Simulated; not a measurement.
**The perfect Ir wire along [110], 7 atoms a period**

Aim: is the Ir wire along [110], 7 atoms a period a metal or a semiconductor?

Calculated with an electronic-structure code; DFT PBE, plane waves, PAW; relaxation of a wire's period; PAW set soft_1, in the first sound run; inputs show where later runs differ.

## 1. The starting structure

The cell holds 7 atoms: 7 Ir. Its edges and angles: a = 10.670 Å, b = 12.273 Å, c = 2.737 Å, α = 90.0°, β = 90.0°, γ = 90.0°. Vacuum lies along a and b. The structure's axis is c.

## 2. Relaxing the period

Band widths follow the bond lengths, so the wire is relaxed first. The atoms and the third cell vector are free; the box across stays fixed as vacuum. A Fermi-Dirac smearing is set since the result may be a metal. The pressure printed is a third of the stress's trace over the whole box, vacuum included; only the stress along the axis is relaxed.

input.yaml

```yaml
crystal:
  lattice:
    - [10.67, 0.0, 0.0]
    - [0.0, 12.273, 0.0]
    - [0.0, 0.0, 2.7365032432]
  atoms:
    - { symbol: Ir, position: [0.5, 0.277030881, 0.0] }
    - { symbol: Ir, position: [0.5, 0.500000264, 0.0] }
    - { symbol: Ir, position: [0.318650422, 0.388515573, 0.5] }
    - { symbol: Ir, position: [0.318650422, 0.611484956, 0.5] }
    - { symbol: Ir, position: [0.681349578, 0.388515573, 0.5] }
    - { symbol: Ir, position: [0.681349578, 0.611484956, 0.5] }
    - { symbol: Ir, position: [0.5, 0.722969648, 0.0] }
kpoints:
  mp_grid: { grid: [1, 1, 30] }
scf:
  occupations: { method: fermi_dirac, width: 0.05 }
hamiltonian:
  xc: pbe
  pseudopotentials: { kind: paw, paw: { folder: soft_1 } }
relax:
  cell: { fix: [a, b, alpha, beta, gamma] }
  max_steps: 45
  f_tol: 0.03
```

Started as:

```bash
$ dft run input.yaml --threads 4 --pin off --max-ram 16384MiB --backend cpu --events-out ev --progress --plain --runs-dir out
```

Numbers of over 12 decimals in the logs are rounded to 6 here.

Log:

```text
Engine: dft, aarch64-unknown-linux-gnu
Pseudopotentials: kind: paw
Pseudopotential: Ir, paw, valence charge 17, recommended cutoff 420 eV (normal), soft_1/Ir.paw
Functional definition: PBE
  parameter kappa = 0.804
  parameter beta = 0.066725
  exchange = pbe_x(kappa = kappa, mu = beta*pi^2/3)
  correlation = pbe_c(beta = beta)
Crystal: 7 atoms, lattice volume = 358.353 Å³
Basis set: ecut = 420 eV, 7047 PW (Γ), exchange–correlation on 144×180×40 points (8 copies of the dense FFT grid, shifted against one another)
Bands: 72, of which v1, the nominal top of the filled ones, is band 60 counted from 1 (59 counted from 0)
Symmetry: 8 space group operations
Space group: Pmmm (ITA 47), of the structure as read, at distance tolerance 7.1e-5 Å
k-points: 16 of 30
Non-local potential: Ir, projectors of the file, l = 0: 3, l = 1: 2, l = 2: 2, l = 3: 1
PAW form: soft (Blöchl's): semilocal exchange-correlation on the pseudo side does not see the compensation charge
PAW one-centre angular grid: Ir, 590 points (default); XC on 64 Gauss nodes
Initial density: superposition of atomic densities (neutral atoms: chi_scale 0, normalization atom)
Initial wavefunctions: pseudopotential atomic-orbital guess
Functional: x = pbe(κ = 0.804, μ = 0.219515), c = pbe(β = 0.066725)
SCF iter   1: F=—  HF=-83547.464133 eV  |F-HF|=—  |Δ(HF+E_count)|=         —  Δρ=2.95e-2  dr2=7.55e0  ethr=3.10e-3  ⟨swp⟩=8.1  Hψ=4912  notcnv=0  defer=3
preconditioner: auto → LDOS  [metal: Δε(μ)=0.012 eV  Ē_g=5.007 eV  σ=0.050 eV  W_gap=0.06  n_scr=50 (ndim 8)  ℏωp=15.6 eV  f_vac=0.557  D(μ)=19.43/eV (n_scr^D=204)  β→1.0]
SCF iter   2: F=—  HF=-83547.889353 eV  |F-HF|=—  |Δ(HF+E_count)|=   4.25e-1  Δρ=3.23e-2  dr2=1.04e1  ethr=3.10e-3  ⟨swp⟩=3.5  Hψ=3007  notcnv=0  defer=26
SCF iter   3: F=—  HF=-83545.886406 eV  |F-HF|=—  |Δ(HF+E_count)|=    2.00e0  Δρ=6.80e-3  dr2=2.96e-1  ethr=3.10e-3  ⟨swp⟩=2.9  Hψ=2050  notcnv=0  defer=23
SCF iter   4: F=—  HF=-83545.850815 eV  |F-HF|=—  |Δ(HF+E_count)|=   3.56e-2  Δρ=3.26e-3  dr2=3.65e-2  ethr=2.49e-4  ⟨swp⟩=3.6  Hψ=2505  notcnv=0  defer=23
SCF iter   5: F=—  HF=-83545.846799 eV  |F-HF|=—  |Δ(HF+E_count)|=   4.02e-3  Δρ=9.32e-4  dr2=2.76e-3  ethr=3.07e-5  ⟨swp⟩=2.0  Hψ=1759  notcnv=0  defer=24
SCF iter   6: F=—  HF=-83545.847255 eV  |F-HF|=—  |Δ(HF+E_count)|=   4.56e-4  Δρ=3.00e-4  dr2=4.12e-4  ethr=2.32e-6  ⟨swp⟩=2.0  Hψ=1681  notcnv=0  defer=24
SCF iter   7: F=—  HF=-83545.847280 eV  |F-HF|=—  |Δ(HF+E_count)|=   2.50e-5  Δρ=1.45e-4  dr2=1.65e-4  ethr=3.46e-7  ⟨swp⟩=2.0  Hψ=1643  notcnv=0  defer=24
SCF iter   8: F=—  HF=-83545.847270 eV  |F-HF|=—  |Δ(HF+E_count)|=   1.02e-5  Δρ=5.49e-5  dr2=3.24e-5  ethr=1.39e-7  ⟨swp⟩=2.2  Hψ=1353  notcnv=0  defer=24
SCF iter   9: F=—  HF=-83545.847493 eV  |F-HF|=—  |Δ(HF+E_count)|=   2.24e-4  Δρ=2.27e-5  dr2=6.75e-6  ethr=2.73e-8  ⟨swp⟩=1.9  Hψ=1393  notcnv=0  defer=24
SCF iter  10: F=—  HF=-83545.847493 eV  |F-HF|=—  |Δ(HF+E_count)|=   4.92e-7  Δρ=9.46e-6  dr2=9.63e-7  ethr=5.67e-9  ⟨swp⟩=2.1  Hψ=1499  notcnv=0  defer=24
SCF iter  11: F=—  HF=-83545.847493 eV  |F-HF|=—  |Δ(HF+E_count)|=   2.17e-9  Δρ=4.31e-6  dr2=1.67e-7  ethr=8.09e-10  ⟨swp⟩=1.7  Hψ=1313  notcnv=0  defer=24
SCF iter  12: F=-83545.847493 eV  HF=-83545.847493 eV  |F-HF|=3.92e-8  |Δ(HF+E_count)|=   2.51e-8  Δρ=1.73e-6  dr2=4.24e-8  ethr=8.40e-11  ⟨swp⟩=4.4  Hψ=3713  notcnv=0
SCF 1 converged in 12 iterations: F = -83545.847493 eV  dr2 = 4.24e-8
  greatest PAW one-centre occupation: 1.000 electrons in one spin orbital (limit 2), on the Ir atom at site 1 (counted from 0), in its partial waves of l = 0
relax step   1: F+E_penalty+E_count = -83545.84749296 eV  Δ(F+E_penalty+E_count) = +0.000e0 eV  max|allowed force component| = 2.217e0 eV/Å  Δτ_max = 0.0000 Å  P = -6.967 GPa  Ω = 358.353 Å³  fix = [a, b, alpha, beta, gamma]  reactions: a -5.761, b -6.105 GPa  (12 SCF iters, dr2 threshold 1.00e-7 eV, accepted)
Crystal: 7 atoms, lattice volume = 344.187 Å³
Basis set: ecut = 420 eV, 6755 PW (Γ), exchange–correlation on 144×180×40 points (8 copies of the dense FFT grid, shifted against one another)
Initial density: handed on by an earlier stage of this run
Initial wavefunctions: those handed on with the density
iter 1 solved again at ethr=9.25e-4 eV; its pass at ethr=3.10e-3 eV (dr2=1.10e0 eV) is discarded
SCF iter   1: F=—  HF=-83546.520122 eV  |F-HF|=—  |Δ(HF+E_count)|=         —  Δρ=1.30e-2  dr2=1.12e0  ethr=9.25e-4  ⟨swp⟩=1.8  Hψ=5800  notcnv=0
preconditioner: auto → LDOS  [metal: Δε(μ)=0.019 eV  Ē_g=5.807 eV  σ=0.050 eV  W_gap=0.10  n_scr=50 (ndim 8)  ℏωp=15.9 eV  f_vac=0.593  D(μ)=11.59/eV (n_scr^D=74)  β→1.0]
SCF iter   2: F=—  HF=-83546.541797 eV  |F-HF|=—  |Δ(HF+E_count)|=   2.17e-2  Δρ=7.59e-3  dr2=5.12e-1  ethr=9.25e-4  ⟨swp⟩=3.4  Hψ=2319  notcnv=0
SCF iter   3: F=—  HF=-83546.430358 eV  |F-HF|=—  |Δ(HF+E_count)|=   1.11e-1  Δρ=2.43e-3  dr2=5.95e-2  ethr=4.30e-4  ⟨swp⟩=2.4  Hψ=2016  notcnv=0  defer=27
SCF iter   4: F=—  HF=-83546.422345 eV  |F-HF|=—  |Δ(HF+E_count)|=   8.01e-3  Δρ=8.97e-4  dr2=7.08e-3  ethr=5.00e-5  ⟨swp⟩=2.4  Hψ=1807  notcnv=0  defer=27
SCF iter   5: F=—  HF=-83546.422381 eV  |F-HF|=—  |Δ(HF+E_count)|=   3.67e-5  Δρ=2.76e-4  dr2=2.94e-4  ethr=5.95e-6  ⟨swp⟩=2.2  Hψ=1602  notcnv=0  defer=27
SCF iter   6: F=—  HF=-83546.422647 eV  |F-HF|=—  |Δ(HF+E_count)|=   2.66e-4  Δρ=8.25e-5  dr2=4.84e-5  ethr=2.47e-7  ⟨swp⟩=2.3  Hψ=1812  notcnv=0  defer=27
SCF iter   7: F=—  HF=-83546.422655 eV  |F-HF|=—  |Δ(HF+E_count)|=   7.93e-6  Δρ=3.02e-5  dr2=4.32e-6  ethr=4.07e-8  ⟨swp⟩=2.1  Hψ=1542  notcnv=0  defer=27
SCF iter   8: F=-83546.422655 eV  HF=-83546.422655 eV  |F-HF|=5.22e-8  |Δ(HF+E_count)|=   8.52e-8  Δρ=8.15e-6  dr2=2.49e-7  ethr=5.88e-10  ⟨swp⟩=6.0  Hψ=4976  notcnv=0
SCF 2 converged in 8 iterations: F = -83546.422655 eV  dr2 = 2.49e-7
relax step   2: F+E_penalty+E_count = -83546.42265484 eV  Δ(F+E_penalty+E_count) = -5.752e-1 eV  max|allowed force component| = 1.907e0 eV/Å  Δτ_max = 0.1950 Å  P = +5.207 GPa  Ω = 344.187 Å³  energy of the carried Pulay correction = +1.895e-3 eV  fix = [a, b, alpha, beta, gamma]  reactions: a +5.671, b +5.443 GPa  (8 SCF iters, dr2 threshold 7.00e-7 eV, accepted)
Crystal: 7 atoms, lattice volume = 346.496 Å³
Basis set: ecut = 420 eV, 6823 PW (Γ), exchange–correlation on 144×180×40 points (8 copies of the dense FFT grid, shifted against one another)
iter 1 solved again at ethr=3.20e-4 eV; its pass at ethr=3.10e-3 eV (dr2=3.81e-1 eV) is discarded
SCF iter   1: F=—  HF=-83546.810521 eV  |F-HF|=—  |Δ(HF+E_count)|=         —  Δρ=7.12e-3  dr2=3.39e-1  ethr=3.20e-4  ⟨swp⟩=2.2  Hψ=5656  notcnv=0
preconditioner: auto → LDOS  [metal: Δε(μ)=0.012 eV  Ē_g=5.252 eV  σ=0.050 eV  W_gap=0.06  n_scr=50 (ndim 8)  ℏωp=15.8 eV  f_vac=0.574  D(μ)=17.44/eV (n_scr^D=166)  β→1.0]
SCF iter   2: F=—  HF=-83546.811153 eV  |F-HF|=—  |Δ(HF+E_count)|=   6.32e-4  Δρ=4.25e-3  dr2=1.29e-1  ethr=2.85e-4  ⟨swp⟩=2.5  Hψ=1867  notcnv=0
SCF iter   3: F=—  HF=-83546.789028 eV  |F-HF|=—  |Δ(HF+E_count)|=   2.21e-2  Δρ=1.78e-3  dr2=4.13e-2  ethr=1.08e-4  ⟨swp⟩=2.1  Hψ=2072  notcnv=0  defer=25
SCF iter   4: F=—  HF=-83546.785525 eV  |F-HF|=—  |Δ(HF+E_count)|=   3.50e-3  Δρ=9.95e-4  dr2=1.15e-2  ethr=3.47e-5  ⟨swp⟩=2.0  Hψ=1701  notcnv=0  defer=25
SCF iter   5: F=—  HF=-83546.784748 eV  |F-HF|=—  |Δ(HF+E_count)|=   7.77e-4  Δρ=2.78e-4  dr2=1.09e-3  ethr=9.66e-6  ⟨swp⟩=1.6  Hψ=1213  notcnv=0  defer=25
SCF iter   6: F=—  HF=-83546.784746 eV  |F-HF|=—  |Δ(HF+E_count)|=   1.95e-6  Δρ=7.85e-5  dr2=4.07e-5  ethr=9.15e-7  ⟨swp⟩=2.0  Hψ=1583  notcnv=0  defer=25
SCF iter   7: F=—  HF=-83546.784974 eV  |F-HF|=—  |Δ(HF+E_count)|=   2.29e-4  Δρ=2.31e-5  dr2=7.26e-6  ethr=3.42e-8  ⟨swp⟩=2.6  Hψ=1822  notcnv=0  defer=25
SCF iter   8: F=—  HF=-83546.784974 eV  |F-HF|=—  |Δ(HF+E_count)|=   5.77e-8  Δρ=9.65e-6  dr2=1.46e-6  ethr=6.10e-9  ⟨swp⟩=2.1  Hψ=1464  notcnv=0  defer=25
SCF iter   9: F=-83546.784974 eV  HF=-83546.784974 eV  |F-HF|=9.83e-8  |Δ(HF+E_count)|=   3.16e-8  Δρ=4.97e-6  dr2=1.37e-7  ethr=5.88e-10  ⟨swp⟩=5.0  Hψ=4426  notcnv=0
SCF 3 converged in 9 iterations: F = -83546.784974 eV  dr2 = 1.37e-7
relax step   3: F+E_penalty+E_count = -83546.78497427 eV  Δ(F+E_penalty+E_count) = -3.623e-1 eV  max|allowed force component| = 4.652e-1 eV/Å  Δτ_max = 0.0892 Å  P = -1.123 GPa  Ω = 346.496 Å³  energy of the carried Pulay correction = +1.577e-3 eV  fix = [a, b, alpha, beta, gamma]  reactions: a -1.032, b -1.046 GPa  (9 SCF iters, dr2 threshold 7.00e-7 eV, accepted)
Crystal: 7 atoms, lattice volume = 345.478 Å³
Basis set: ecut = 420 eV, 6791 PW (Γ), exchange–correlation on 144×180×40 points (8 copies of the dense FFT grid, shifted against one another)
iter 1 solved again at ethr=1.52e-5 eV; its pass at ethr=3.10e-3 eV (dr2=1.81e-2 eV) is discarded
SCF iter   1: F=—  HF=-83546.807948 eV  |F-HF|=—  |Δ(HF+E_count)|=         —  Δρ=1.48e-3  dr2=1.80e-2  ethr=1.52e-5  ⟨swp⟩=2.4  Hψ=4460  notcnv=0
preconditioner: auto → LDOS  [metal: Δε(μ)=0.005 eV  Ē_g=5.362 eV  σ=0.050 eV  W_gap=0.02  n_scr=50 (ndim 8)  ℏωp=15.9 eV  f_vac=0.578  D(μ)=16.28/eV (n_scr^D=148)  β→1.0]
SCF iter   2: F=—  HF=-83546.807648 eV  |F-HF|=—  |Δ(HF+E_count)|=   3.00e-4  Δρ=7.51e-4  dr2=5.04e-3  ethr=1.51e-5  ⟨swp⟩=2.0  Hψ=1702  notcnv=0
SCF iter   3: F=—  HF=-83546.807032 eV  |F-HF|=—  |Δ(HF+E_count)|=   6.16e-4  Δρ=3.89e-4  dr2=1.64e-3  ethr=4.24e-6  ⟨swp⟩=2.0  Hψ=1651  notcnv=0
SCF iter   4: F=—  HF=-83546.806848 eV  |F-HF|=—  |Δ(HF+E_count)|=   1.83e-4  Δρ=1.44e-4  dr2=2.02e-4  ethr=1.37e-6  ⟨swp⟩=2.0  Hψ=1587  notcnv=0
SCF iter   5: F=—  HF=-83546.807063 eV  |F-HF|=—  |Δ(HF+E_count)|=   2.15e-4  Δρ=4.23e-5  dr2=1.68e-5  ethr=1.70e-7  ⟨swp⟩=2.0  Hψ=1522  notcnv=0
SCF iter   6: F=—  HF=-83546.807063 eV  |F-HF|=—  |Δ(HF+E_count)|=   2.09e-7  Δρ=1.38e-5  dr2=1.76e-6  ethr=1.41e-8  ⟨swp⟩=1.9  Hψ=1564  notcnv=0
SCF iter   7: F=-83546.807063 eV  HF=-83546.807063 eV  |F-HF|=1.64e-7  |Δ(HF+E_count)|=   1.73e-7  Δρ=5.80e-6  dr2=2.14e-7  ethr=5.88e-10  ⟨swp⟩=5.1  Hψ=4257  notcnv=0
SCF 4 converged in 7 iterations: F = -83546.807063 eV  dr2 = 2.14e-7
relax step   4: F+E_penalty+E_count = -83546.80706314 eV  Δ(F+E_penalty+E_count) = -2.209e-2 eV  max|allowed force component| = 7.924e-2 eV/Å  Δτ_max = 0.0195 Å  P = -0.136 GPa  Ω = 345.478 Å³  energy of the carried Pulay correction = +1.717e-3 eV  fix = [a, b, alpha, beta, gamma]  reactions: a -0.156, b -0.080 GPa  (7 SCF iters, dr2 threshold 7.00e-7 eV, accepted)
Crystal: 7 atoms, lattice volume = 345.371 Å³
iter 1 solved again at ethr=1.49e-6 eV; its pass at ethr=3.10e-3 eV (dr2=1.78e-3 eV) is discarded
SCF iter   1: F=—  HF=-83546.807782 eV  |F-HF|=—  |Δ(HF+E_count)|=         —  Δρ=6.14e-4  dr2=1.78e-3  ethr=1.49e-6  ⟨swp⟩=2.0  Hψ=4249  notcnv=0
preconditioner: auto → LDOS  [metal: Δε(μ)=0.010 eV  Ē_g=5.366 eV  σ=0.050 eV  W_gap=0.05  n_scr=50 (ndim 8)  ℏωp=15.9 eV  f_vac=0.578  D(μ)=16.15/eV (n_scr^D=148)  β→1.0]
SCF iter   2: F=—  HF=-83546.807729 eV  |F-HF|=—  |Δ(HF+E_count)|=   5.29e-5  Δρ=3.14e-4  dr2=9.74e-4  ethr=1.49e-6  ⟨swp⟩=2.0  Hψ=1657  notcnv=0
SCF iter   3: F=—  HF=-83546.807611 eV  |F-HF|=—  |Δ(HF+E_count)|=   1.18e-4  Δρ=1.55e-4  dr2=1.51e-4  ethr=8.18e-7  ⟨swp⟩=2.1  Hψ=1660  notcnv=0
SCF iter   4: F=—  HF=-83546.807844 eV  |F-HF|=—  |Δ(HF+E_count)|=   2.33e-4  Δρ=6.03e-5  dr2=2.68e-5  ethr=1.27e-7  ⟨swp⟩=2.0  Hψ=1624  notcnv=0
SCF iter   5: F=—  HF=-83546.807842 eV  |F-HF|=—  |Δ(HF+E_count)|=   2.25e-6  Δρ=1.69e-5  dr2=2.56e-6  ethr=2.25e-8  ⟨swp⟩=2.1  Hψ=1616  notcnv=0
SCF iter   6: F=-83546.807842 eV  HF=-83546.807842 eV  |F-HF|=2.91e-8  |Δ(HF+E_count)|=   5.35e-8  Δρ=4.65e-6  dr2=7.48e-8  ethr=3.30e-10  ⟨swp⟩=3.9  Hψ=4720  notcnv=0
SCF 5 converged in 6 iterations: F = -83546.807842 eV  dr2 = 7.48e-8
relax step   5: F+E_penalty+E_count = -83546.80784190 eV  Δ(F+E_penalty+E_count) = -7.788e-4 eV  max|allowed force component| = 9.957e-3 eV/Å  Δτ_max = 0.0044 Å  P = +0.014 GPa  Ω = 345.371 Å³  energy of the carried Pulay correction = +1.732e-3 eV  fix = [a, b, alpha, beta, gamma]  reactions: a +0.001, b +0.045 GPa  (6 SCF iters, dr2 threshold 3.92e-7 eV, accepted)
Basis set: ecut = 420 eV, 6791 PW (Γ), exchange–correlation on 144×180×36 points (8 copies of the dense FFT grid, shifted against one another)
Initial wavefunctions: pseudopotential atomic-orbital guess (no wavefunctions were taken with the density)
iter 1 solved again at ethr=1.29e-6 eV; its pass at ethr=3.10e-3 eV (dr2=1.54e-3 eV) is discarded
SCF iter   1: F=—  HF=-83546.805117 eV  |F-HF|=—  |Δ(HF+E_count)|=         —  Δρ=7.28e-5  dr2=3.15e-6  ethr=1.29e-6  ⟨swp⟩=4.1  Hψ=8573  notcnv=0
eigensolver tolerance schedule: the retry pair's looser diagonalisation over-reported the residual by 488.11 of it (diagonalisation noise at 0.26 of the residual, at the tolerance the schedule requests for it); recorded, not acted on — ethr = c·dr2/N_el stays at c = 1.0e-1
preconditioner: auto → LDOS  [metal: Δε(μ)=0.009 eV  Ē_g=5.366 eV  σ=0.050 eV  W_gap=0.04  n_scr=50 (ndim 8)  ℏωp=15.9 eV  f_vac=0.578  D(μ)=16.23/eV (n_scr^D=148)  β→1.0]
SCF iter   2: F=—  HF=-83546.805623 eV  |F-HF|=—  |Δ(HF+E_count)|=   5.06e-4  Δρ=1.98e-5  dr2=7.51e-7  ethr=2.65e-9  ⟨swp⟩=3.1  Hψ=2695  notcnv=0
SCF iter   3: F=—  HF=-83546.805623 eV  |F-HF|=—  |Δ(HF+E_count)|=   2.04e-7  Δρ=6.87e-6  dr2=1.20e-7  ethr=6.31e-10  ⟨swp⟩=2.1  Hψ=2062  notcnv=0
SCF iter   4: F=—  HF=-83546.805623 eV  |F-HF|=—  |Δ(HF+E_count)|=   2.69e-8  Δρ=1.57e-6  dr2=1.39e-8  ethr=1.01e-10  ⟨swp⟩=3.6  Hψ=2548  notcnv=0
SCF iter   5: F=—  HF=-83546.805623 eV  |F-HF|=—  |Δ(HF+E_count)|=   1.86e-9  Δρ=5.43e-7  dr2=2.44e-9  ethr=1.17e-11  ⟨swp⟩=2.3  Hψ=1674  notcnv=0
SCF iter   6: F=—  HF=-83546.805623 eV  |F-HF|=—  |Δ(HF+E_count)|=  1.31e-10  Δρ=2.53e-7  dr2=4.06e-10  ethr=2.05e-12  ⟨swp⟩=2.2  Hψ=1658  notcnv=0
SCF iter   7: F=—  HF=-83546.805623 eV  |F-HF|=—  |Δ(HF+E_count)|=  7.28e-11  Δρ=1.15e-7  dr2=1.07e-10  ethr=1.00e-12  ⟨swp⟩=6.0  Hψ=4760  notcnv=0
SCF iter   8: F=-83546.805623 eV  HF=-83546.805623 eV  |F-HF|=0.00e0  |Δ(HF+E_count)|=  1.46e-11  Δρ=2.59e-8  dr2=4.57e-12  ethr=1.00e-12  ⟨swp⟩=5.0  Hψ=3679  notcnv=0
SCF 6 converged in 8 iterations: F = -83546.805623 eV  dr2 = 4.57e-12
relax step   6: F+E_penalty+E_count = -83546.80562313 eV  Δ(F+E_penalty+E_count) = +2.219e-3 eV  max|allowed force component| = 1.031e-2 eV/Å  Δτ_max = 0.0000 Å  P = +0.020 GPa  Ω = 345.371 Å³  fix = [a, b, alpha, beta, gamma]  reactions: a +0.007, b +0.049 GPa  stress off target by 3.39e-3 GPa on what of the cell is left free  SCF on the basis re-selected at this cell (its energy is not comparable with the rows above)  (8 SCF iters)
basis re-selected at this cell: Δ(F+E_penalty+E_count) = +2.219e-3 eV, ΔP = +0.006 GPa vs the last step (what re-selecting the basis moved, of the pressure what is left beyond the Pulay correction that the steps carried, after the strain that the cell walked since its last selection, with what the two solves' SCF thresholds leave and, on support functions, any second-order correction that the steps lacked; it is no measure of the basis error at this ecutwfc). The dense FFT grid was sized anew with the basis: this SCF ran on 72×90×18 points, the steps before it on 72×90×20, so part of this shift can come from that change (see relax.cell in the input reference). [rest of the remark cut]
SCF converged after 8 iterations
Free energy (F): -83546.805623 eV
Harris-Foulkes:  -83546.805623 eV  (|F-HF|=0.00e0)
Internal energy: -83546.673319 eV  (E = F + TS)
E sigma→0 (E₀):  -83546.739471 eV
Entropy (-TS):   -0.132304 eV (-18.901 meV/atom)
Fermi energy:    3.699502 eV
--- Per-component energies (eV) ---
  E_band       = -3135.339658
  E_kinetic    = 3773.792458
  E_local      = -58921.295460  (includes V_loc(G=0)·N_el)
  E_nonlocal   = 1336.406461
  E_hartree    = 27212.117955
  E_xc         = -1599.980296
  E_vxc        = -1780.302311  (∫ρ·V_xc dr)
  E_paw        = -64858.798346  (= ΣΔE_a)
  E_vpaw       = -1968.179013  (= ΣTr[D̂ρ^β])
  E_aug_tail   = 0.002472  (compensation charges beyond the density's cutoff)
  E_ewald      = 9511.081436
  E_smearing   = -0.132304  (= −TS)
  E_closure    = 0.000000  (closes the sum)
  Σ components = -83546.805623   (vs F -83546.805623, Δ=0.00e0)
--- Forces (eV/Å), atoms counted from 1 ---
  atom   1  Ir     0.00000000    -0.01031480     0.00000000
  atom   2  Ir     0.00000000     0.00000000     0.00000000
  atom   3  Ir     0.00920647     0.00794929     0.00000000
  atom   4  Ir     0.00920647    -0.00794929     0.00000000
  atom   5  Ir    -0.00920647     0.00794929     0.00000000
  atom   6  Ir    -0.00920647    -0.00794929     0.00000000
  atom   7  Ir     0.00000000     0.01031480     0.00000000
  max |Σ_I F_I| component: 1.73e-18 eV/Å
--- Stress (GPa, compression-positive) ---
        0.007497       0.000000       0.000000
        0.000000       0.049162       0.000000
        0.000000       0.000000       0.003393
  P = ⅓ Tr σ = 0.0200 GPa (0.200 kbar)
--- Relaxed structure (5 steps of the walk, 5 accepted, 1 SCFs on fresh bases) ---
  F+E_penalty+E_count = -83546.80562313 eV   max|allowed force component| = 1.031e-2 eV/Å   (the final SCF, on the basis selected at the relaxed cell)
  cell:  # Å, volume = 345.3709 Å³
    - [10.67, 0.0, 0.0]
    - [0.0, 12.273, 0.0]
    - [0.0, 0.0, 2.637367]
  atoms:
    - { symbol: Ir, position: [0.5, 0.287640, 0.0] }
    - { symbol: Ir, position: [0.5, 0.5, 0.0] }
    - { symbol: Ir, position: [0.324594, 0.390036, 0.5] }
    - { symbol: Ir, position: [0.324594, 0.609964, 0.5] }
    - { symbol: Ir, position: [0.675406, 0.390036, 0.5] }
    - { symbol: Ir, position: [0.675406, 0.609964, 0.5] }
    - { symbol: Ir, position: [0.5, 0.712360, 0.0] }
```

The job ended after 38 s (4 threads of Arm Neoverse V1, shared host; peak memory 0.96 GiB).

[end of part 1 of 2]

[Logs are printed without paths, hosts, clocks, repeated set-up lines and the standing remarks that a program may print on its own settings, such as how far it seeks lower states.]

[Hosts, paths, dates, database ids (printed as entryN), source tags and the programs' standing remarks are cut or masked in the printed files.]
